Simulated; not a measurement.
# Glassy 91GeO2-6Al2O3-3Sc2O3 (mol %) (102 atoms) in motion, part 2 of 3

Wanted: a short trajectory of glassy 91GeO2-6Al2O3-3Sc2O3 (mol %) (102 atoms) with its pair distributions.

Kohn-Sham DFT, PBE, PAW (set soft_2), plane waves.

The cell: 29 Ge, 4 Al, 2 Sc and 67 O. The quench rate of 50 K/ps is many orders above laboratory rates. The starting topology of bonds comes from the classical model. Only the Γ point is sampled, in a cell whose shortest periodic width is 11 Å.

So far. Step 2 (Single point at the start): Neighbours are counted within 2.17 Å (O-Ge), 2.38 Å (O-Al), 2.76 Å (O-Sc).

## Step 3: Dynamics started at 300 K

Without a thermostat the total energy must stay constant, which tests forces and time step. The time step is 1.0 fs.

Contents of input.yaml:

```yaml
crystal:
  lattice:
    - [11.37571, 0.0, 0.0]
    - [0.0, 11.37571, 0.0]
    - [0.0, 0.0, 11.37571]
  atoms:
    [... the 102 atom lines of step 2 ...]
kpoints:
  mp_grid: { grid: [1, 1, 1] }
hamiltonian:
  xc: pbe
scf:
  occupations: { method: gaussian, width: 0.025 }
output:
  forces: true
md:
  timestep: 1.0
  n_steps: 180
  ensemble: nve
  temperature: 300
  initial_velocities: maxwell_boltzmann
  seed: 9315
```

Run with:

```sh
$ dft run input.yaml --threads 4 --pin off --max-ram 8192MiB --backend cpu --events-out ev --progress --plain --runs-dir out
```

Numbers of over 12 decimals in the logs are rounded to 6 here.

Log:

```text
Warning: md: disabling space-group detection — thermal motion breaks the input geometry's symmetry, so no spatial operation reduces the k-mesh or symmetrises the density; time reversal is kept, so that k and −k are solved as one point where they differ and the mesh holds both, and exact exchange and, on two spinor components, a DFT+U term hold to it where the run has them: [...]
[...]
Crystal: 102 atoms, lattice volume = 1472.094 Å³
Basis set: ecut = 420 eV, 28671 PW (Γ), exchange–correlation on 160×160×160 points (8 copies of the dense FFT grid, shifted against one another)
Bands: 523, of which v1, the nominal top of the filled ones, is band 421 counted from 1 (420 counted from 0)
Symmetry: 1 space group operations
k-points: 1
[...]
SCF iter   1: F=—  HF=-168989.128332 eV  |F-HF|=—  |Δ(HF+E_count)|=         —  Δρ=3.23e-3  dr2=1.84e-1  ethr=1.77e-3  ⟨swp⟩=6.0  Hψ=2055  notcnv=0  defer=66
[...]
SCF iter  10: F=-168989.109257 eV  HF=-168989.109257 eV  |F-HF|=1.13e-8  |Δ(HF+E_count)|=   8.27e-8  Δρ=1.17e-6  dr2=2.03e-8  ethr=1.19e-11  ⟨swp⟩=4.0  Hψ=1508  notcnv=0
SCF 1 converged in 10 iterations: F = -168989.109257 eV  dr2 = 2.03e-8
[...]
md step     0: t =     0.00 fs  T =   300.0 K  F+E_penalty+E_count = -168989.10925724 eV  E_kin = 3.916578 eV  conserved = -168985.19267927 eV  (10 SCF iters)
[... from here on, the SCF cycles and remarks between the steps are left out ...]
md step     1: t =     1.00 fs  T =   301.9 K  F+E_penalty+E_count = -168989.13474790 eV  E_kin = 3.941810 eV  conserved = -168985.19293756 eV  (8 SCF iters)
md step     2: t =     2.00 fs  T =   313.2 K  F+E_penalty+E_count = -168989.28271037 eV  E_kin = 4.089035 eV  conserved = -168985.19367555 eV  (8 SCF iters)
md step     3: t =     3.00 fs  T =   332.9 K  F+E_penalty+E_count = -168989.54105897 eV  E_kin = 4.346233 eV  conserved = -168985.19482548 eV  (8 SCF iters)
md step     4: t =     4.00 fs  T =   359.6 K  F+E_penalty+E_count = -168989.89110979 eV  E_kin = 4.694831 eV  conserved = -168985.19627846 eV  (9 SCF iters)
md step     5: t =     5.00 fs  T =   391.5 K  F+E_penalty+E_count = -168990.30932421 eV  E_kin = 5.111424 eV  conserved = -168985.19790015 eV  (4 SCF iters)
md step     6: t =     6.00 fs  T =   426.6 K  F+E_penalty+E_count = -168990.76946104 eV  E_kin = 5.569918 eV  conserved = -168985.19954304 eV  (3 SCF iters)
md step     7: t =     7.00 fs  T =   462.9 K  F+E_penalty+E_count = -168991.24495735 eV  E_kin = 6.043902 eV  conserved = -168985.20105568 eV  (3 SCF iters)
md step     8: t =     8.00 fs  T =   498.6 K  F+E_penalty+E_count = -168991.71133355 eV  E_kin = 6.509031 eV  conserved = -168985.20230243 eV  (3 SCF iters)
md step     9: t =     9.00 fs  T =   532.0 K  F+E_penalty+E_count = -168992.14837070 eV  E_kin = 6.945195 eV  conserved = -168985.20317537 eV  (4 SCF iters)
md step    10: t =    10.00 fs  T =   562.1 K  F+E_penalty+E_count = -168992.54180215 eV  E_kin = 7.338192 eV  conserved = -168985.20361062 eV  (9 SCF iters)
md step    11: t =    11.00 fs  T =   588.3 K  F+E_penalty+E_count = -168992.88425543 eV  E_kin = 7.680648 eV  conserved = -168985.20360780 eV  (4 SCF iters)
md step    12: t =    12.00 fs  T =   610.6 K  F+E_penalty+E_count = -168993.17525246 eV  E_kin = 7.972022 eV  conserved = -168985.20323019 eV  (4 SCF iters)
md step    13: t =    13.00 fs  T =   629.4 K  F+E_penalty+E_count = -168993.42020528 eV  E_kin = 8.217608 eV  conserved = -168985.20259684 eV  (4 SCF iters)
md step    14: t =    14.00 fs  T =   645.5 K  F+E_penalty+E_count = -168993.62852844 eV  E_kin = 8.426664 eV  conserved = -168985.20186418 eV  (3 SCF iters)
md step    15: t =    15.00 fs  T =   659.5 K  F+E_penalty+E_count = -168993.81119606 eV  E_kin = 8.610004 eV  conserved = -168985.20119194 eV  (4 SCF iters)
md step    16: t =    16.00 fs  T =   672.3 K  F+E_penalty+E_count = -168993.97821768 eV  E_kin = 8.777504 eV  conserved = -168985.20071320 eV  (3 SCF iters)
md step    17: t =    17.00 fs  T =   684.5 K  F+E_penalty+E_count = -168994.13654389 eV  E_kin = 8.936033 eV  conserved = -168985.20051070 eV  (4 SCF iters)
md step    18: t =    18.00 fs  T =   696.1 K  F+E_penalty+E_count = -168994.28880226 eV  E_kin = 9.088201 eV  conserved = -168985.20060095 eV  (3 SCF iters)
md step    19: t =    19.00 fs  T =   707.2 K  F+E_penalty+E_count = -168994.43304887 eV  E_kin = 9.232112 eV  conserved = -168985.20093701 eV  (4 SCF iters)
md step    20: t =    20.00 fs  T =   717.1 K  F+E_penalty+E_count = -168994.56346024 eV  E_kin = 9.362031 eV  conserved = -168985.20142887 eV  (9 SCF iters)
md step    21: t =    21.00 fs  T =   725.4 K  F+E_penalty+E_count = -168994.67170607 eV  E_kin = 9.469737 eV  conserved = -168985.20196870 eV  (4 SCF iters)
md step    22: t =    22.00 fs  T =   731.2 K  F+E_penalty+E_count = -168994.74864691 eV  E_kin = 9.546196 eV  conserved = -168985.20245080 eV  (4 SCF iters)
md step    23: t =    23.00 fs  T =   734.1 K  F+E_penalty+E_count = -168994.78602476 eV  E_kin = 9.583237 eV  conserved = -168985.20278763 eV  (4 SCF iters)
[...]
md step   173: t =   173.00 fs  T =   655.5 K  F+E_penalty+E_count = -168993.75771639 eV  E_kin = 8.557087 eV  conserved = -168985.20062894 eV  (4 SCF iters)
md step   174: t =   174.00 fs  T =   655.4 K  F+E_penalty+E_count = -168993.75709025 eV  E_kin = 8.556287 eV  conserved = -168985.20080306 eV  (4 SCF iters)
md step   175: t =   175.00 fs  T =   654.2 K  F+E_penalty+E_count = -168993.74177435 eV  E_kin = 8.540955 eV  conserved = -168985.20081916 eV  (4 SCF iters)
md step   176: t =   176.00 fs  T =   652.0 K  F+E_penalty+E_count = -168993.71212455 eV  E_kin = 8.511487 eV  conserved = -168985.20063721 eV  (3 SCF iters)
md step   177: t =   177.00 fs  T =   648.9 K  F+E_penalty+E_count = -168993.67158837 eV  E_kin = 8.471342 eV  conserved = -168985.20024672 eV  (4 SCF iters)
md step   178: t =   178.00 fs  T =   645.5 K  F+E_penalty+E_count = -168993.62680631 eV  E_kin = 8.427126 eV  conserved = -168985.19967996 eV  (4 SCF iters)
md step   179: t =   179.00 fs  T =   642.5 K  F+E_penalty+E_count = -168993.58704755 eV  E_kin = 8.388028 eV  conserved = -168985.19901930 eV  (4 SCF iters)
md step   180: t =   180.00 fs  T =   640.7 K  F+E_penalty+E_count = -168993.56289985 eV  E_kin = 8.364513 eV  conserved = -168985.19838661 eV  (9 SCF iters)
SCF converged after 9 iterations
Free energy (F): -168993.562900 eV
[...]
Internal energy: -168993.562900 eV  (E = F + TS)
E sigma→0 (E₀):  -168993.562900 eV
Fermi energy:    5.055876 eV
[...]
--- Forces (eV/Å), atoms counted from 1 ---
  atom   1  Ge     0.11492530    -0.90582784     0.73861514
  atom   2  Ge    -0.87741352     1.57205998    -2.98383828
  atom   3  Ge    -0.14411038     0.62460223    -2.06965184
  atom   4  Ge    -2.79526160    -0.21828816    -0.18305254
  atom   5  Ge     0.31987970     0.19165321     2.09007926
  atom   6  Ge    -0.26626604     1.57613507     0.02933914
  atom   7  Ge     0.76436293     0.98106708     0.36392429
  atom   8  Ge     2.20304105    -1.16532763    -1.16104746
  atom   9  Ge     1.54906067    -0.10855842     0.52581151
  atom  10  Ge     0.04346897    -0.62561243    -0.65070335
  atom  11  Ge    -2.81353278     3.42033472    -1.25691345
  atom  12  Ge     1.86144686     0.28775557    -0.25070362
  atom  13  Ge     1.05062954    -0.58201244    -1.07184963
  atom  14  Ge    -1.69992026    -0.84361658     0.47046340
[...]
atom 101  O      0.68336738     0.42947262    -0.61039597
  atom 102  O      0.78340014    -0.85766065     0.43726175
  max |Σ_I F_I| component: 8.93e-5 eV/Å
--- MD trajectory: 180 steps, t = 0.0 → 180.0 fs ---
  final state: T = 640.7 K   F+E_penalty+E_count = -168993.56289985 eV   E_kin = 8.364513 eV
  conserved energy: peak-to-peak 1.093e-2 eV (1.072e-4 eV/atom) over 180.0 fs
```

It took 28 min on 4 threads of Intel Xeon Platinum 8175M at 2.50GHz (Skylake/Cascade Lake), shared host; peak memory 2.6 GiB; 1.7 h of CPU time.

The program notes that it switched symmetry off.

Rows from the run:

```
time (fs)  T (K)  potential (meV/atom)  conserved (meV/atom)
      0.0    300                   0.0                  0.00
     12.0    611                 -39.9                 -0.10
     24.0    733                 -55.6                 -0.10
     36.0    575                 -35.3                 -0.06
     48.0    528                 -29.3                 -0.06
     60.0    641                 -43.7                 -0.06
     72.0    739                 -56.3                 -0.08
     84.0    673                 -47.8                 -0.09
     96.0    564                 -33.9                 -0.06
    108.0    628                 -42.0                 -0.06
    120.0    704                 -51.8                 -0.09
    132.0    671                 -47.6                 -0.08
    144.0    610                 -39.7                 -0.05
    156.0    633                 -42.7                 -0.07
    168.0    648                 -44.6                 -0.07
    180.0    641                 -43.7                 -0.06
```

Mean square displacement from the first frame to the last: Ge 0.087 Å², Al 0.087 Å², Sc 0.049 Å², O 0.17 Å².

Table of mean square displacement by time lag:

```
time lag (fs)  Al (Å²)  Ge (Å²)   O (Å²)  Sc (Å²)
          1.0   5.9e-5   2.1e-5   9.9e-5   3.2e-5
          8.0  0.00361  0.00131  0.00612  0.00204
         12.0  0.00772  0.00288   0.0131  0.00454
         19.0   0.0169  0.00674   0.0287   0.0109
         26.0   0.0265   0.0115   0.0452   0.0189
         34.0   0.0357   0.0173   0.0621   0.0287
         38.0   0.0392   0.0202   0.0696   0.0334
         45.0   0.0433   0.0249   0.0810   0.0408
         52.0   0.0455   0.0292   0.0907   0.0468
         56.0   0.0462   0.0316   0.0955   0.0496
         64.0   0.0472   0.0359    0.103   0.0539
         71.0   0.0480   0.0397    0.110   0.0560
         78.0   0.0491   0.0436    0.116   0.0565
         82.0   0.0500   0.0460    0.120   0.0559
         90.0   0.0524   0.0509    0.130   0.0534
```

Over the second half of 180 fs the temperature averages 639 K with swings of 37 K r.m.s. The conserved energy stays within 0.11 meV/atom, peak to peak. From first frame to last O has the largest mean square displacement, 0.17 Å² at the end; the farthest move is 1.00 Å. The mean temperature of 639 K lies well off the 300 K of the input: without a thermostat, the energy that the start releases heats the cell. The run spans 0.18 ps, too short for its means to be equilibrium values.

## Step 4: Distances and neighbours late in the run

The g(r) is a mean over the second half; what follows it is taken at the last frame.

Bonds before and after, by the cutoffs listed below:

```
pair  bonds before  bonds after  mean before (Å)  mean after (Å)  spread before (Å)  spread after (Å)
O-Ge           122          121            1.755           1.806              0.086             0.097
O-Al            17           17            1.811           1.831              0.117             0.118
```

Density 3.81 g/cm³, 14.43 Å³ an atom.

Mean of 14 frames. Pair distribution functions g(r), in bins of 0.2 Å:

```
r (Å)  total   O-O  O-Ge  O-Al  O-Sc  Ge-Ge  Ge-Al
 1.60   0.36  0.00  0.81  1.12  0.00   0.00   0.00
 1.80   3.85  0.00  9.12  7.86  1.00   0.00   0.00
 2.00   0.60  0.00  1.08  2.21  3.25   0.00   0.00
 2.20   0.18  0.04  0.18  0.00  3.68   0.00   0.00
 2.40   0.25  0.42  0.08  0.00  1.47   0.00   0.00
 2.60   0.55  1.15  0.06  0.16  0.58   0.00   0.10
 2.80   1.34  2.88  0.13  0.20  0.56   0.10   0.78
 3.00   1.35  2.60  0.26  0.28  0.35   0.79   1.93
 3.20   1.08  1.31  0.46  0.21  0.12   2.88   3.61
 3.40   0.87  0.66  0.65  1.05  0.52   2.28   2.91
 3.60   0.77  0.55  0.81  1.17  0.53   0.95   0.85
 3.80   0.90  0.66  1.23  1.23  0.68   0.52   0.45
 4.00   1.00  0.64  1.50  1.22  1.27   0.42   0.42
 4.20   1.06  0.60  1.64  1.40  1.42   0.80   0.58
 4.40   1.15  0.78  1.65  1.48  1.18   0.88   0.72
 4.60   1.17  0.89  1.55  1.48  1.53   1.04   0.55
 4.80   1.03  1.06  0.90  1.10  1.71   1.27   1.00
 5.00   1.04  1.27  0.74  0.52  1.18   1.31   1.49
 5.20   0.95  1.29  0.63  0.61  0.65   1.15   0.51
 5.40   1.04  1.35  0.65  0.74  0.96   1.32   1.21
 5.60   1.04  1.23  0.85  0.73  0.79   1.22   0.88
```

Bonds by pair of elements; cutoffs follow the first minimum of g(r), held within bounds set by covalent radii, and pairs that aren't listed don't count as bonded:

```
pair A-B  cutoff (Å)  bonds  mean length (Å)  spread (Å)  shortest (Å)  B about A  A about B
    O-Ge        2.27    121             1.81       0.097          1.63       1.81       4.17
    O-Al        2.33     17             1.83       0.118          1.68      0.254       4.25
    O-Sc        2.76     10             2.15       0.162          1.91      0.149          5
```

The cutoff for O-Sc falls short of the minimum of g(r), so counts run low and odd coordinations can be artefacts.

How many atoms have how many bonded neighbours:

```
element  mean   2   3   4  5
     Al  4.25   0   0   3  1
     Ge  4.17   0   0  24  5
      O  2.21  53  14   0  0
     Sc     5   0   0   0  2
```

Bond angles, per cent of each kind in bins of 5°:

```
angle (°)  O-Ge-O  Ge-O-Ge  O-Al-O  Al-O-Ge  O-Sc-O
    60–65     0.0      0.0     0.0      0.0     5.0
    65–70     0.0      0.0     0.0      0.0     5.0
    70–75     1.6      0.0     0.0      0.0     5.0
    75–80     1.0      0.0     7.1      0.0     5.0
    80–85     5.1      0.0     7.1      0.0     0.0
    85–90     5.1      1.8     0.0      0.0    15.0
    90–95     6.2      1.8     3.6      8.7    20.0
   95–100     7.7      0.0    10.7      4.3     0.0
  100–105    13.9      3.6    10.7      8.7     0.0
  105–110    16.5      0.0    17.9      4.3     0.0
  110–115    17.0      5.5    14.3      4.3     0.0
  115–120     7.7      5.5     7.1      8.7    15.0
  120–125     5.1     10.9    10.7     17.4     5.0
  125–130     6.2     18.2     0.0      8.7     5.0
  130–135     3.1     12.7     0.0      8.7     5.0
  135–140     0.5      5.5     7.1     13.0     5.0
  140–145     0.0     14.5     3.6      0.0     0.0
  145–150     0.5      3.6     0.0      0.0     5.0
  150–155     0.0      5.5     0.0      4.3     0.0
  155–160     1.6      1.8     0.0      0.0     0.0
  160–165     0.0      5.5     0.0      4.3     0.0
  165–170     0.5      1.8     0.0      0.0     5.0
  170–175     0.5      1.8     0.0      4.3     0.0
```

Bond angles (no mean is given where the spread exceeds 20°):

```
  angle  count  mean (°)  spread (°)
 O-Ge-O    194       108        16.2
Ge-O-Ge     55       133        17.4
 O-Al-O     28       108        16.4
Al-O-Ge     23       124        19.6
 O-Sc-O     20         -           -
```

Oxygen atoms by the number of network formers (Si, P, Ge, B, Al, As, Ga) bound to them:

```
network formers bound to O  O atoms  per cent
                         0        0         0
                         1        3       4.5
                         2       57      85.1
                         3        7      10.4
```

Network units: each former by its oxygen neighbours and how many of them bridge to another former:

```
former  O neighbours  bridging O  atoms
    Ge             4           3      3
    Ge             4           4     21
    Ge             5           5      5
    Al             4           4      3
    Al             5           5      1
```

Bond length by coordination (bonds to H left out):

```
element  coordination  atoms  mean bond length (Å)
     Al             4      3                  1.82
     Al             5      1                  1.85
     Ge             4     24                  1.78
     Ge             5      5                  1.91
      O             2     53                  1.78
      O             3     14                  1.96
```

Rings of the network by King's shortest-path rule, up to 12 atoms, one path for each pair of neighbours; H, halogens, alkali and alkaline-earth atoms are left out, and the last column divides by all other atoms, bonded or not:

```
ring size (atoms)  rings  per network atom
                4      6             0.059
                6      6             0.059
                8     13             0.127
               10     32             0.314
               12     38             0.373
```

For some of the pairs, g(r) has its first main peak near 2.9 Å (O-O), 1.8 Å (O-Ge), 1.8 Å (O-Al), 2.2 Å (O-Sc), 3.2 Å (Ge-Ge) and 3.2 Å (Ge-Al). The O-Ge-O angle averages 108° with a spread of 16°. Counting bonds to Ge and Al alone, not to Sc, 85 % of the oxygens join two of these atoms and 4 % one; 10 % join three. The commonest Ge unit has 4 oxygens, 4 of them shared with other formers (21 of 29 atoms). Rings of 12 atoms are the most common (40 % of those counted); sizes run from 4 to 12, where the search stops.

(Continued in part 3 of 3.)

[Logs are printed without paths, hosts, clocks, repeated set-up lines and the standing remarks that a program may print on its own settings, such as how far it seeks lower states.]

[Hosts, paths, dates, database ids (printed as entryN), source tags and the programs' standing remarks are cut or masked in the printed files.]
